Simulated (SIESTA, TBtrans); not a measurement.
# Transport through 4 layers of VN(001) between V(100) leads (relaxed at zero bias, lead layers held), part 3 of 3

Which level of theory is enough for the transmission of 4 layers of VN(001) between V(100) leads (relaxed at zero bias, lead layers held)? The current runs along the third cell vector; the first and last atoms are layers of the leads.

SIESTA 5.4.2 and TBtrans 5.4.2; PBE, numerical atomic orbitals (DZP), PseudoDojo norm-conserving files converted to PSML; other levels are named step by step (the session's first sound run).

So far, conductance (G₀): step 5 (T(E) at 0 V, case PBE, DZP, periodic) 0.283. Also open channels of the lead: step 5 2.54.

### Step 6. Self-consistent junction, 0 V, case basis SZP

This step: PBE, numerical atomic orbitals (SZP), PseudoDojo norm-conserving files converted to PSML; periodic run of the junction (SIESTA 5.4.2).

Changed here: basis SZP. A smaller basis is cheaper as a rule and a larger one more complete; the conductance shows what that is worth. The electrode was run again at this level first.

Contents of DEV.fdf:

```
SystemLabel DEV
NumberOfAtoms 24
NumberOfSpecies 2
%block ChemicalSpeciesLabel
  1 23 V
  2 7 N
%endblock ChemicalSpeciesLabel
LatticeConstant 1.0 Ang
%block LatticeVectors
  2.990000 0.000000 0.000000
  0.000000 2.990000 0.000000
  0.000000 0.000000 32.715000
%endblock LatticeVectors
AtomicCoordinatesFormat Ang
%block AtomicCoordinatesAndAtomicSpecies
  0.000000 0.000000 0.747500 1
  1.495000 1.495000 2.242500 1
  0.000000 0.000000 3.737500 1
  1.495000 1.495000 5.232500 1
  0.000000 0.000000 6.727500 1
  1.495000 1.495000 8.222500 1
  0.000000 -0.000000 9.787269 1
  1.495000 1.495000 11.293405 1
  1.495000 1.495000 13.209102 2
  0.000000 0.000000 13.329780 1
  0.000000 0.000000 15.337954 2
  1.495000 1.495000 15.217551 1
  1.495000 1.495000 17.377181 2
  -0.000000 0.000000 17.497440 1
  0.000000 0.000000 19.505983 2
  1.495000 1.495000 19.385177 1
  -0.000000 -0.000000 21.421607 1
  1.495000 1.495000 22.927644 1
  0.000000 0.000000 24.492500 1
  1.495000 1.495000 25.987500 1
  0.000000 0.000000 27.482500 1
  1.495000 1.495000 28.977500 1
  0.000000 0.000000 30.472500 1
  1.495000 1.495000 31.967500 1
%endblock AtomicCoordinatesAndAtomicSpecies
XC.Functional GGA
XC.Authors PBE
PAO.BasisSize SZP
PAO.EnergyShift 0.01 Ry
PAO.SplitNorm 0.15
Mesh.Cutoff 300 Ry
ElectronicTemperature 300 K
Spin non-polarized
MaxSCFIterations 200
SCF.MustConverge true
SCF.DM.Tolerance 0.0001
SCF.H.Tolerance 0.001 eV
SCF.Mixer.Method Pulay
SCF.Mixer.Weight 0.05
SCF.Mixer.History 10
WriteMullikenPop 1
%block kgrid.MonkhorstPack
  10 0 0 0.0
  0 10 0 0.0
  0 0 2 0.0
%endblock kgrid.MonkhorstPack
%block TS.Elecs
  Left
  Right
%endblock TS.Elecs
%block TS.Elec.Left
  HS ELEC.TSHS
  DM-init bulk
  chemical-potential Left
  semi-inf-direction -A3
  electrode-position 1
  bulk true
  Eta 0.0001 eV
  Out-of-core true
  tbt.Out-of-core false
%endblock TS.Elec.Left
%block TS.Elec.Right
  HS ELEC.TSHS
  DM-init bulk
  chemical-potential Right
  semi-inf-direction +A3
  electrode-position end -1
  bulk true
  Eta 0.0001 eV
  Out-of-core true
  tbt.Out-of-core false
%endblock TS.Elec.Right
%block TS.ChemPots
  Left
  Right
%endblock TS.ChemPots
%block TS.ChemPot.Left
  mu V/2
  contour.eq
    begin
      C-Left
      T-Left
    end
%endblock TS.ChemPot.Left
%block TS.Contour.C-Left
  part circle
  from -90.0 eV + V/2 to -10 kT + V/2
  points 40
  method g-legendre
%endblock TS.Contour.C-Left
%block TS.Contour.T-Left
  part tail
  from prev to inf
  points 10
  method g-fermi
%endblock TS.Contour.T-Left
%block TS.ChemPot.Right
  mu -V/2
  contour.eq
    begin
      C-Right
      T-Right
    end
%endblock TS.ChemPot.Right
%block TS.Contour.C-Right
  part circle
  from -90.0 eV - V/2 to -10 kT - V/2
  points 40
  method g-legendre
%endblock TS.Contour.C-Right
%block TS.Contour.T-Right
  part tail
  from prev to inf
  points 10
  method g-fermi
%endblock TS.Contour.T-Right
TS.Elecs.Neglect.Principal true
TS.Contours.Eq.Pole 2.5 eV
%block TS.Contours.nEq
  neq
%endblock TS.Contours.nEq
%block TS.Contour.nEq.neq
  part line
  from -|V|/2 - 5 kT to |V|/2 + 5 kT
  delta 0.02 eV
  method mid-rule
%endblock TS.Contour.nEq.neq
Diag.ParallelOverK true
SaveElectrostaticPotential true
DM.UseSaveDM true
SolutionMethod diagon
TS.HS.Save true
```

Command:

```sh
$ OMP_NUM_THREADS=1 mpirun -n 4 siesta DEV.fdf > szp.scf0.out
```

The program printed:

```text
[...]
initatomlists: Number of atoms, orbitals, and projectors:     24   296   392
siesta: k-grid: Number of k-points = 116
Attempting to read DM from file... Failed...
InitMesh: MESH = 32 x 32 x 360 = 368640
[...]
iscf     Eharris(eV)        E_KS(eV)     FreeEng(eV)     dDmax    Ef(eV) dHmax(eV)
[...]
scf:   36   -41284.789022   -41284.789014   -41284.851141  0.000078 -5.840687  0.005162
   scf:   37   -41284.789023   -41284.789019   -41284.851144  0.000056 -5.840681  0.004305
   scf:   38   -41284.789037   -41284.789028   -41284.851148  0.000131 -5.840583  0.002278
   scf:   39   -41284.789028   -41284.789028   -41284.851148  0.000018 -5.840577  0.000919
[...]
SCF Convergence by DM+H criterion
max |DM_out - DM_in|         :     0.0000181900
max |H_out - H_in|      (eV) :     0.0009193194
SCF cycle converged after 39 iterations
siesta:         Total =  -41284.789028
siesta:         Fermi =      -5.840577
Job completed
```

The job ended after 2.2 min (4 MPI ranks of Intel Xeon Platinum 8375C at 2.90GHz (Ice Lake), shared host; peak memory 1 GiB).

This step gave:

* free energy: -41284.8511 eV
* Fermi energy: -5.841 eV
* orbitals: 296
* lead step: 0.02896 eV

Counted from each run's Fermi level, the end layer's on-site energies lie 0.029 eV from those of the bulk electrode, a small step on average.

### Step 7. T(E) at 0 V, case basis SZP

This step: PBE, numerical atomic orbitals (SZP), PseudoDojo norm-conserving files converted to PSML; Hamiltonian of the periodic cell between leads' self-energies (TBtrans 5.4.2).

Contents of TBT.fdf:

```
TS.Voltage 0 eV
TBT.HS DEV.TSHS
%block TBT.k
  18 0 0 0.0
  0 18 0 0.0
  0 0 1 0.0
%endblock TBT.k
%block TBT.Contour.line
  from -1.02 eV to 1.02 eV
  delta 0.04 eV
  method mid-rule
%endblock TBT.Contour.line
TBT.T.Bulk true
TBT.DOS.Gf true
TBT.T.Eig 0
TBT.Elecs.Eta 0.0001 eV
%include DEV.fdf
```

Command:

```sh
$ OMP_NUM_THREADS=1 mpirun -n 4 tbtrans TBT.fdf > szp.tbt0.out
```

The program printed:

```text
[set-up: chosen lines alone; mixer, timer, moment and ruler lines and repeats of a warning are left out throughout]
                           *  WELCOME TO TBtrans  *
reinit: Reading from file TBT.fdf
reinit: System Label: DEV
tbt: Number of transport k-points = 164
tbt: Electronic temperature (reference)             =  300.0000 K
tbt: No applied bias
tbt:           >> Electrodes <<
tbt: >> Left
tbt:   Chemical shift                               =    0.000000 eV
tbt:   Electronic temperature                       =  300.000000 K
[...]
tbt:   Chemical shift                               =    0.000000 eV
tbt:   Electronic temperature                       =  300.000000 K
tbt:   Electrode self-energy imaginary Eta          =  0.1000E-03 eV
ts:              >> TBtrans contour <<
 Left principal cell is perfect!
 Right principal cell is perfect!
Region (12): [A]-device
  [ 7 -- 18 ]
  [ 1 -- 6 ]
  [ 19 -- 24 ]
  [ 14 -- 18 ]
Region (3): [TRI] device region
tbt: [memory] sum of electrode and sparse: 7.736 MB
tbt: Estimated file size of DEV.TBT.nc: 9.550 MB
[...]
Currents (ensure entire Fermi function window):
Left -> Right, V [V] / I [A]:  0.00000     V /  0.00000     A
Left -> Right, V [V] / P [W]:  0.00000     V /  0.00000     W
```

The job ended after 69 s (4 MPI ranks; peak memory 0.22 GiB).

Numbers from this step:

```yaml
transmission_at_the_fermi_level: 0.3057
open_channels_of_the_lead: 2.562
conductance: 0.3179 G₀
conductance_per_area: 2.75e14 S/m²
```

One spin. Transmission against energy, zero at the Fermi level:

```
energy (eV)  transmission
     -1.000         0.388
     -0.920         0.334
     -0.800         0.304
     -0.720         0.280
     -0.600         0.330
     -0.520         0.262
     -0.440         0.285
     -0.320         0.255
     -0.240         0.246
     -0.160         0.254
     -0.040         0.308
      0.000         0.306
      0.040         0.342
      0.160         0.416
      0.240         0.406
      0.320         0.388
      0.440         0.239
      0.520         0.190
      0.600         0.195
      0.720         0.149
      0.800         0.112
      0.920         0.194
      0.960         0.196
      1.000         0.174
```

The conductance is 0.318 G0, 12 % over that of the case PBE, DZP, periodic. The layers next to the electrodes carry up to 3.0 times the density of states of their neighbours, as a mean over the energy window, which a clean join to the bulk electrodes would not give, so these densities of states aren't the junction's own. In two junctions of this kind that were run again with their own Hamiltonian in the electrode layers, the excess vanished and the conductance moved by 4 and 5 % (one of them with a smaller broadening too); single k-points can move more. Per area that is a resistance of 0.00363 Ω µm², or 3.17 fΩ m² once the contact resistance of the lead's 2.504 channels (thermal mean) is taken off.

### Step 8. Levels compared

This step: transmission of one junction over levels of basis, functional and code, with cost (SIESTA post-processed).

The levels are set side by side. They share one geometry, unless a row names other leads, so they differ by the settings that each row names.

Times from shared hosts. Ladder, by row:

```
             level  program  T at E_F, sum over listed spins  conductance (G0)  r.m.s. of T(E) from the first row  core-minutes, all zero-bias steps
PBE, DZP, periodic  TBtrans                           0.2666            0.2832                                  0                              35.99
         basis SZP  TBtrans                           0.3057            0.3179                            0.04056                              14.24
```

1e-10 stands for smaller values and for energies where a level's lead has no channel. Table of transmission by energy, zero at the Fermi level:

```
energy (eV)  PBE, DZP, periodic  basis SZP
     -1.000               0.382      0.388
     -0.960               0.369      0.349
     -0.920               0.402      0.334
     -0.880               0.378      0.299
     -0.840               0.337      0.303
     -0.800               0.330      0.304
     -0.720               0.279      0.280
     -0.680               0.300      0.309
     -0.640               0.263      0.288
     -0.560               0.291      0.257
     -0.520               0.281      0.262
     -0.440               0.258      0.285
     -0.400               0.282      0.262
     -0.360               0.276      0.231
     -0.280               0.236      0.245
     -0.240               0.232      0.246
     -0.200               0.240      0.244
     -0.120               0.279      0.301
     -0.080               0.278      0.299
     -0.040               0.254      0.308
      0.000               0.267      0.306
      0.040               0.314      0.342
      0.080               0.347      0.344
      0.120               0.362      0.369
      0.160               0.382      0.416
      0.200               0.372      0.394
      0.240               0.341      0.406
      0.280               0.364      0.374
      0.360               0.297      0.345
      0.400               0.253      0.344
      0.440               0.267      0.239
      0.520               0.160      0.190
      0.560               0.209      0.180
      0.640               0.203      0.172
      0.680               0.223      0.184
      0.720               0.235      0.149
      0.800               0.179      0.112
      0.840               0.232      0.127
      0.880               0.211      0.193
      0.960               0.187      0.196
      1.000               0.215      0.174
```

### Step 9. Summary of results

```json
{
 "conductance, PBE, DZP, periodic": "0.283 G₀",
 "conductance, basis SZP": "0.318 G₀",
 "largest force component left on a free atom in the relaxation shown, at its settings": "0.0787 eV/Å"
}
```

What this shows: The conductance is 0.283 G0 by PBE, DZP, periodic and spans 0.283 (PBE, DZP, periodic) to 0.318 G0 (basis SZP) over the 2 levels of the ladder counted here; side tests aren't counted. So the choice hardly matters here. In the case PBE, DZP, periodic the junction passes 11 % of what the lead's channels allow. Among rungs that give a conductance the cost spans 14 to 36 core-minutes on shared hosts, where costs within about 30 % count as alike and the number of cycles enters too; no other level comes within 10 % of the conductance by PBE, DZP, periodic. In the case PBE, DZP, periodic T(E) doesn't run one way near the Fermi level; it lies from 0.25 to 0.35 within 0.08 eV. The transverse mesh and the energy step were not refined, so the conductance is not shown to be converged. The join to the bulk electrodes is poor in 2 of the transmission runs shown, as the density of states beside them shows, so differences of a few per cent between cases aren't significant. The film is strained to the lead's lattice, with one termination and registry. Of the session's 8 records, 1 is not shown: repeated electrode runs and relaxations, cycles of the same form as earlier ones, some side tests of settings, or summaries that rest on unsound runs.

[Logs are printed without paths, hosts, clocks, repeated set-up lines and the standing remarks that a program may print on its own settings, such as how far it seeks lower states.]

[Hosts, paths, dates, database ids (printed as entryN), source tags and the programs' standing remarks are cut or masked in the printed files.]

[The hand estimate by Mott's formula is printed only where it lies within 25 % of the full integral.]
